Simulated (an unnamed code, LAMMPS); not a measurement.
# Glassy 85GeO2-15Li2O (mol %) (78 atoms): a short ab initio trajectory, part 2 of 3

Aim: follow glassy 85GeO2-15Li2O (mol %) (78 atoms) for a short time with forces from DFT, then look at structure and electrons in the last frame.

unnamed code; Kohn-Sham DFT, revPBE, PAW (set soft_2), plane waves.

The cell: 22 Ge, 8 Li and 48 O. The quench rate of 100 K/ps far exceeds what a furnace or splat quench reaches. The network of bonds at the start is that of the classical potential that made the cell. Only the Γ point is sampled, in a cell whose shortest periodic width is 10 Å.

So far: The structure; The classical run that made the cell; Dynamics started at 300 K.

**3. Dynamics started at 300 K (continued)**

The trajectory, sampled:

```csv
time (fs),T (K),potential (meV/atom),conserved (meV/atom)
0.0,300,0.0,0.00
14.0,789,-62.5,-0.10
29.0,686,-49.4,-0.06
43.0,512,-27.0,-0.05
57.0,678,-48.3,-0.06
71.0,686,-49.3,-0.06
86.0,649,-44.6,-0.07
100.0,621,-41.1,-0.06
114.0,741,-56.3,-0.07
128.0,603,-38.7,-0.06
143.0,643,-43.9,-0.07
157.0,817,-66.0,-0.09
171.0,593,-37.4,-0.01
185.0,629,-42.0,-0.04
200.0,653,-45.1,-0.04
214.0,660,-46.1,-0.07
```

Mean square displacement from the first frame to the last: Ge 0.091 Å², Li 0.39 Å², O 0.26 Å².

The mean square displacement by time lag:

```csv
time lag (fs),Ge (Å²),Li (Å²),O (Å²)
1.0,2.3e-5,1.8e-4,1.1e-4
5.0,5.7e-4,0.00437,0.00261
9.0,0.00183,0.0138,0.00816
14.0,0.00425,0.0318,0.0183
18.0,0.00671,0.0499,0.0279
23.0,0.0102,0.0751,0.0403
27.0,0.0131,0.0958,0.0496
31.0,0.0161,0.116,0.0580
36.0,0.0196,0.139,0.0667
40.0,0.0222,0.155,0.0725
45.0,0.0251,0.172,0.0785
49.0,0.0271,0.182,0.0824
54.0,0.0293,0.193,0.0866
58.0,0.0308,0.199,0.0895
62.0,0.0321,0.204,0.0921
67.0,0.0337,0.208,0.0951
71.0,0.0350,0.209,0.0975
76.0,0.0367,0.209,0.101
80.0,0.0383,0.208,0.104
84.0,0.0401,0.206,0.108
89.0,0.0426,0.203,0.113
93.0,0.0448,0.201,0.118
98.0,0.0478,0.198,0.124
102.0,0.0502,0.197,0.130
107.0,0.0534,0.196,0.135
```

Over the second half of 214 fs the temperature averages 672 K with swings of 69 K r.m.s. The conserved energy stays within 0.13 meV/atom, peak to peak. From first frame to last Li has the largest mean square displacement, 0.39 Å² at the end; the farthest move is 1.13 Å. The mean temperature of 672 K lies well off the 300 K of the input: without a thermostat, the energy that the start releases heats the cell. The count of bonds goes from 119 in the first frame to 121 in the last, by one set of cutoffs: 2 pairs passed out of them and 4 came within. The run spans 0.21 ps, too short for its means to be equilibrium values.

**4. Structure statistics late in the run**

The g(r) is a mean over the second half; what follows it is taken at the last frame.

Density 3.64 g/cm³, 14.16 Å³ an atom.

Mean of 13 frames. Pair distribution functions g(r), in bins of 0.2 Å:

```csv
r (Å),total,O-O,O-Ge,O-Li,Ge-Ge,Ge-Li,Li-Li
1.60,0.33,0.00,0.89,0.16,0.00,0.00,0.00
1.80,3.65,0.00,9.62,2.45,0.00,0.00,0.00
2.00,0.74,0.00,0.94,3.27,0.00,0.00,0.00
2.20,0.26,0.01,0.08,1.81,0.00,0.00,0.00
2.40,0.12,0.11,0.00,0.61,0.00,0.00,0.56
2.60,0.51,1.12,0.00,0.39,0.00,0.25,1.56
2.80,1.27,2.78,0.15,0.50,0.00,1.22,2.70
3.00,1.39,2.68,0.17,0.62,0.60,2.69,2.95
3.20,1.11,1.38,0.32,0.67,2.90,2.59,1.47
3.40,1.02,0.84,0.65,0.86,2.75,2.67,0.46
3.60,0.87,0.65,1.02,1.10,0.83,1.12,0.09
3.80,0.85,0.60,1.18,1.15,0.19,0.80,0.36
4.00,0.94,0.65,1.31,1.35,0.38,0.62,0.34
4.20,1.00,0.54,1.58,1.32,0.69,0.49,0.36
4.40,1.21,0.69,1.84,1.36,1.10,0.84,0.38
4.60,1.10,0.77,1.50,1.25,0.99,0.72,0.99
4.80,1.04,1.00,1.05,1.14,1.33,0.84,0.78
5.00,0.88,1.15,0.57,0.83,1.10,0.78,0.64
```

Bonds by pair of elements; cutoffs follow the first minimum of g(r), held within bounds set by covalent radii, and pairs that aren't listed don't count as bonded:

```csv
pair A-B,cutoff (Å),bonds,mean length (Å),spread (Å),shortest (Å),B about A,A about B
O-Ge,2.27,90,1.81,0.08,1.65,1.88,4.09
O-Li,2.58,31,2.09,0.23,1.72,0.646,3.88
```

How many atoms have how many bonded neighbours:

```csv
element,mean,2,3,4,5
Ge,4.09,0,0,20,2
Li,3.88,0,3,3,2
O,2.52,27,17,4,0
```

Bond angles, per cent of each kind in bins of 5°:

```csv
angle (°),O-Ge-O,Ge-O-Li,O-Li-O,Ge-O-Ge
65–70,0.0,0.0,4.3,0.0
70–75,0.0,2.0,4.3,0.0
75–80,1.4,0.0,2.1,0.0
80–85,1.4,3.9,12.8,0.0
85–90,3.6,2.0,2.1,0.0
90–95,7.1,9.8,12.8,0.0
95–100,11.4,5.9,8.5,0.0
100–105,17.1,15.7,10.6,0.0
105–110,16.4,17.6,8.5,2.4
110–115,14.3,5.9,4.3,4.8
115–120,12.1,3.9,2.1,7.1
120–125,6.4,15.7,8.5,7.1
125–130,2.1,7.8,2.1,11.9
130–135,0.7,0.0,2.1,26.2
135–140,2.9,3.9,0.0,19.0
140–145,1.4,2.0,0.0,9.5
145–150,0.0,0.0,2.1,2.4
150–155,0.0,2.0,0.0,7.1
155–160,0.7,0.0,6.4,0.0
160–165,0.0,2.0,6.4,2.4
165–170,0.0,0.0,0.0,0.0
170–175,0.7,0.0,0.0,0.0
```

Bond angles (no mean is given where the spread exceeds 20°):

```csv
angle,count,mean (°),spread (°)
O-Ge-O,140,109,14
Ge-O-Li,51,111,17.6
O-Li-O,47,-,-
Ge-O-Ge,42,133,11.5
Li-O-Li,9,93.7,19.5
```

Oxygen atoms by the number of network formers (Si, P, Ge, B, Al, As, Ga) bound to them:

```csv
network formers bound to O,O atoms,per cent
0,0,0
1,6,12.5
2,42,87.5
```

Network units: each former by its oxygen neighbours and how many of them bridge to another former:

```csv
former,O neighbours,bridging O,atoms
Ge,4,2,1
Ge,4,3,4
Ge,4,4,15
Ge,5,5,2
```

Bond length by coordination (bonds to H left out):

```csv
element,coordination,atoms,mean bond length (Å)
Ge,4,20,1.80
Ge,5,2,1.91
Li,3,3,1.90
Li,4,3,2.14
Li,5,2,2.19
O,2,27,1.80
O,3,17,1.91
O,4,4,2.06
```

Rings of the network by King's shortest-path rule, up to 12 atoms, one path for each pair of neighbours; H, halogens, alkali and alkaline-earth atoms are left out, and the last column divides by all other atoms, bonded or not:

```csv
ring size (atoms),rings,per network atom
8,4,0.057
10,6,0.086
12,8,0.114
```

First main peaks of g(r), for some of the pairs, lie near 2.9 Å (O-O), 1.8 Å (O-Ge) and 1.9 Å (O-Li). By these cutoffs 91 % of Ge atoms have 4, 38 % of Li atoms have 3 and as many 4 and 56 % of O atoms have 2 bonded neighbours. The O-Ge-O angle averages 109° with a spread of 14°. 88 % of the oxygens bridge two formers (Ge) and 12 % are non-bridging. The commonest Ge unit has 4 oxygens, 4 of them shared with other formers (15 of 22 atoms). Rings of 12 atoms are the most common (44 % of those counted); sizes run from 8 to 12, where the search stops.

**5. Single point at the last frame**

The last frame is solved again with fuller output, to read the electronic structure of a thermally displaced geometry.

Input file input.yaml:

```yaml
crystal:
  lattice:
    - [10.33575, 0.0, 0.0]
    - [0.0, 10.33575, 0.0]
    - [0.0, 0.0, 10.33575]
  atoms:
    - { symbol: Ge, position: [0.67903, 0.29876, 0.91342] }
    - { symbol: Ge, position: [0.91341, 0.42357, 0.36133] }
    - { symbol: Ge, position: [0.93595, 0.69021, 0.1584] }
    - { symbol: Ge, position: [0.35582, 0.00739, 0.87156] }
    - { symbol: Ge, position: [0.86858, 0.07545, 0.47991] }
    - { symbol: Ge, position: [0.68847, 0.75608, 0.73944] }
    - { symbol: Ge, position: [0.1826, 0.4531, 0.86648] }
    - { symbol: Ge, position: [0.02877, 0.99111, 0.73991] }
    - { symbol: Ge, position: [0.74369, 0.89945, 0.24892] }
    - { symbol: Ge, position: [0.9982, 0.6611, 0.73271] }
    - { symbol: Ge, position: [0.98498, 0.21722, 0.98861] }
    - { symbol: Ge, position: [0.51263, 0.69029, 0.18823] }
    - { symbol: Ge, position: [0.23007, 0.62837, 0.50182] }
    - { symbol: Ge, position: [0.36449, 0.92594, 0.33114] }
    - { symbol: Ge, position: [0.26571, 0.20899, 0.67465] }
    - { symbol: Ge, position: [0.47877, 0.5564, 0.91667] }
    - { symbol: Ge, position: [0.7478, 0.35778, 0.5978] }
    - { symbol: Ge, position: [0.34934, 0.32912, 0.38633] }
    - { symbol: Ge, position: [0.43678, 0.82952, 0.6094] }
    - { symbol: Ge, position: [0.11664, 0.17516, 0.27021] }
    - { symbol: Ge, position: [0.6176, 0.37383, 0.22573] }
    - { symbol: Ge, position: [0.62529, 0.98653, 0.96569] }
    - { symbol: Li, position: [0.07977, 0.94596, 0.09352] }
    - { symbol: Li, position: [0.16127, 0.76762, 0.93747] }
    - { symbol: Li, position: [0.18065, 0.66432, 0.25229] }
    - { symbol: Li, position: [0.0893, 0.90231, 0.37206] }
    - { symbol: Li, position: [0.5812, 0.08889, 0.41616] }
    - { symbol: Li, position: [0.89328, 0.49522, 0.93647] }
    - { symbol: Li, position: [0.46098, 0.15063, 0.175] }
    - { symbol: Li, position: [0.51734, 0.55924, 0.62602] }
    - { symbol: O, position: [0.59314, 0.61154, 0.78856] }
    - { symbol: O, position: [0.75132, 0.18969, 0.5369] }
    - { symbol: O, position: [0.04306, 0.53525, 0.84722] }
    - { symbol: O, position: [0.91721, 0.84722, 0.22486] }
    - { symbol: O, position: [0.38346, 0.16248, 0.79738] }
    - { symbol: O, position: [0.28001, 0.25535, 0.24832] }
    - { symbol: O, position: [0.54442, 0.52478, 0.20101] }
    - { symbol: O, position: [0.43667, 0.87436, 0.78281] }
    - { symbol: O, position: [0.73841, 0.98893, 0.10211] }
    - { symbol: O, position: [0.63668, 0.25807, 0.10448] }
    - { symbol: O, position: [0.05794, 0.34429, 0.28821] }
    - { symbol: O, position: [0.21605, 0.98046, 0.26285] }
    - { symbol: O, position: [0.09242, 0.58569, 0.61023] }
    - { symbol: O, position: [0.21975, 0.36915, 0.71563] }
    - { symbol: O, position: [0.65568, 0.74745, 0.27834] }
    - { symbol: O, position: [0.02398, 0.07978, 0.39221] }
    - { symbol: O, position: [0.72603, 0.85641, 0.88882] }
    - { symbol: O, position: [0.91438, 0.96991, 0.60905] }
    - { symbol: O, position: [0.36836, 0.6658, 0.60706] }
    - { symbol: O, position: [0.09898, 0.74238, 0.10305] }
    - { symbol: O, position: [0.50123, 0.00472, 0.27052] }
    - { symbol: O, position: [0.21051, 0.96193, 0.94016] }
    - { symbol: O, position: [0.94993, 0.58836, 0.32011] }
    - { symbol: O, position: [0.03697, 0.12957, 0.12893] }
    - { symbol: O, position: [0.53118, 0.39957, 0.91237] }
    - { symbol: O, position: [0.38272, 0.75754, 0.26698] }
    - { symbol: O, position: [0.61638, 0.81594, 0.59396] }
    - { symbol: O, position: [0.9526, 0.0922, 0.85842] }
    - { symbol: O, position: [0.75861, 0.98214, 0.39896] }
    - { symbol: O, position: [0.05678, 0.81997, 0.7805] }
    - { symbol: O, position: [0.4631, 0.00567, 0.01814] }
    - { symbol: O, position: [0.69165, 0.1236, 0.87511] }
    - { symbol: O, position: [0.30243, 0.53866, 0.93958] }
    - { symbol: O, position: [0.60397, 0.43151, 0.56357] }
    - { symbol: O, position: [0.15171, 0.08714, 0.66546] }
    - { symbol: O, position: [0.84506, 0.31123, 0.98475] }
    - { symbol: O, position: [0.48004, 0.6955, 0.01449] }
    - { symbol: O, position: [0.2886, 0.49823, 0.39795] }
    - { symbol: O, position: [0.764, 0.36424, 0.31425] }
    - { symbol: O, position: [0.12044, 0.33009, 0.98059] }
    - { symbol: O, position: [0.5229, 0.30295, 0.35067] }
    - { symbol: O, position: [0.89478, 0.42252, 0.53517] }
    - { symbol: O, position: [0.78008, 0.34345, 0.76929] }
    - { symbol: O, position: [0.83681, 0.59362, 0.05979] }
    - { symbol: O, position: [0.16944, 0.75833, 0.41671] }
    - { symbol: O, position: [0.82578, 0.65478, 0.69467] }
    - { symbol: O, position: [0.3742, 0.93289, 0.50503] }
    - { symbol: O, position: [0.32779, 0.23575, 0.52205] }
kpoints:
  mp_grid: { grid: [1, 1, 1] }
hamiltonian:
  xc: revpbe
scf:
  occupations: { method: gaussian, width: 0.05 }
output:
  forces: true
  stress: true
  populations: true
  dos:
    method: { smearing: { sigma: 0.15 } }
    de: 0.1
    projected: { site_lists: { Ge: [Ge], Li: [Li], O: [O] } }
  eigenvalues: true
  write_density: true
  write_potential: true
  volumetric_format: npy
```

Launch:

```console
dft run input.yaml --threads 4 --pin off --max-ram 8192MiB --backend cpu --events-out ev --progress --plain --runs-dir out
```

Numbers of over 12 decimals in the logs are rounded to 6 here.

The program printed:

```text
[...]
Crystal: 78 atoms, lattice volume = 1104.145 Å³
Basis set: ecut = 420 eV, 21631 PW (Γ), exchange–correlation on 144×144×144 points (8 copies of the dense FFT grid, shifted against one another)
Bands: 388, of which v1, the nominal top of the filled ones, is band 310 counted from 1 (309 counted from 0)
Symmetry: 1 space group operations
[...]
k-points: 1
[...]
SCF iter   1: F=—  HF=-123519.875574 eV  |F-HF|=—  |Δ(HF+E_count)|=         —  Δρ=4.91e-3  dr2=3.13e-1  ethr=1.77e-3  ⟨swp⟩=6.0  Hψ=1525  notcnv=0  defer=38
[...]
SCF iter  11: F=-123519.818088 eV  HF=-123519.818088 eV  |F-HF|=2.12e-8  |Δ(HF+E_count)|=   9.43e-8  Δρ=1.45e-6  dr2=2.23e-8  ethr=1.61e-11  ⟨swp⟩=9.0  Hψ=2241  notcnv=0
SCF 1 converged in 11 iterations: F = -123519.818088 eV  dr2 = 2.23e-8
[...]
SCF converged after 11 iterations
Free energy (F): -123519.818088 eV
[...]
Internal energy: -123519.818088 eV  (E = F + TS)
E sigma→0 (E₀):  -123519.818088 eV
Fermi energy:    5.073471 eV
[...]
--- Forces (eV/Å), atoms counted from 1 ---
  atom   1  Ge     1.46671249    -1.97215908    -0.00047734
  atom   2  Ge     1.63071903     1.62101928    -0.49387080
  atom   3  Ge     0.95546478    -2.38649174    -0.29391718
  atom   4  Ge    -0.23575000    -0.76773044     1.27354626
  atom   5  Ge     1.30870807     1.32987565     1.29306669
  atom   6  Ge     0.45538253    -0.27939543     2.56091300
  atom   7  Ge     0.12559437    -5.04798049    -0.42778199
  atom   8  Ge    -0.89098618     0.82544926     0.72752601
  atom   9  Ge     0.91780952    -1.29742112    -0.68202079
  atom  10  Ge    -0.63899433     0.09852828    -2.16845100
  atom  11  Ge     0.28700645    -0.19173658    -1.57352219
  atom  12  Ge     2.27904128    -0.00857014    -0.41098237
  atom  13  Ge    -1.61973086    -0.17952039     0.80563851
  atom  14  Ge    -0.37827372    -0.51553714    -2.45350582
[...]
atom  77  O     -0.93907914     2.15556859    -1.35038223
  atom  78  O      0.30050770    -1.08151590    -0.08164350
  max |Σ_I F_I| component: 5.95e-5 eV/Å
--- Stress (GPa, compression-positive) ---
       -1.149644       0.519174       1.649776
        0.519178      -1.093273      -0.436240
        1.649779      -0.436241       0.576614
  P = ⅓ Tr σ = -0.5554 GPa (-5.554 kbar)
--- Band table (eV) ---
[...]
--- Löwdin populations: 78 sites ---
  site symbol       q [e]
     0     Ge     12.4925
     1     Ge     12.4734
     2     Ge     12.6216
[...]
77      O      6.7524
  spilling = 0.005375 (of n_electrons = 620.000000)
```

The job ended after 23 s (4 threads of Arm Neoverse V1, shared host; peak memory 1.5 GiB; 88 s of CPU time).

The run gave:

```
free energy                                      : -123519.8181 eV
free energy per atom                             : -1583.5874 eV/atom
SCF cycles                                       : 11
pressure                                         : -0.5554 GPa
r.m.s. force component                           : 1.048 eV/Å
longest force                                    : 5.068 eV/Å
Fermi energy                                     : 5.073 eV
gap (highest filled to lowest empty level) : 0.726 eV
spilling of the projection                       : 0.005375
```

Neighbours are counted within 2.27 Å (O-Ge), 2.58 Å (O-Li), the cutoffs taken from the dynamics.

Length of the force by element and coordination:

```csv
element,coordination,atoms,mean length of the force (eV/Å),spread,least,most
Ge,all,22,2.34,0.983,1.08,5.07
Ge,4,20,2.37,1.01,1.08,5.07
Ge,5,2,1.99,0.466,1.53,2.46
Li,all,8,0.628,0.140,0.462,0.906
Li,3,3,0.710,0.172,0.488,0.906
Li,4,3,0.598,0.0756,0.493,0.670
Li,5,2,0.551,0.0894,0.462,0.640
O,all,48,1.40,0.625,0.379,3.69
O,2,27,1.33,0.501,0.379,2.71
O,3,17,1.39,0.756,0.448,3.69
O,4,4,1.87,0.559,1.15,2.43
```

Löwdin charges by element and coordination (they lack the spilled electrons, 0.043 e an atom on average):

```csv
element,coordination,atoms,mean charge (e),spread,least,most
Ge,all,22,1.52,0.0489,1.38,1.61
Ge,4,20,1.53,0.0508,1.38,1.61
Ge,5,2,1.50,0.005,1.50,1.51
Li,all,8,0.801,0.0085,0.787,0.816
Li,3,3,0.801,0.0023,0.798,0.803
Li,4,3,0.809,0.0058,0.801,0.816
Li,5,2,0.790,0.003,0.787,0.793
O,all,48,-0.762,0.0718,-1.02,-0.664
O,2,27,-0.737,0.0577,-0.931,-0.664
O,3,17,-0.785,0.0608,-0.939,-0.708
O,4,4,-0.836,0.109,-1.02,-0.743
```

[end of part 2 of 3]

[Logs are printed without paths, hosts, clocks, repeated set-up lines and the standing remarks that a program may print on its own settings, such as how far it seeks lower states.]

[Hosts, paths, dates, database ids (printed as entryN), source tags and the programs' standing remarks are cut or masked in the printed files.]
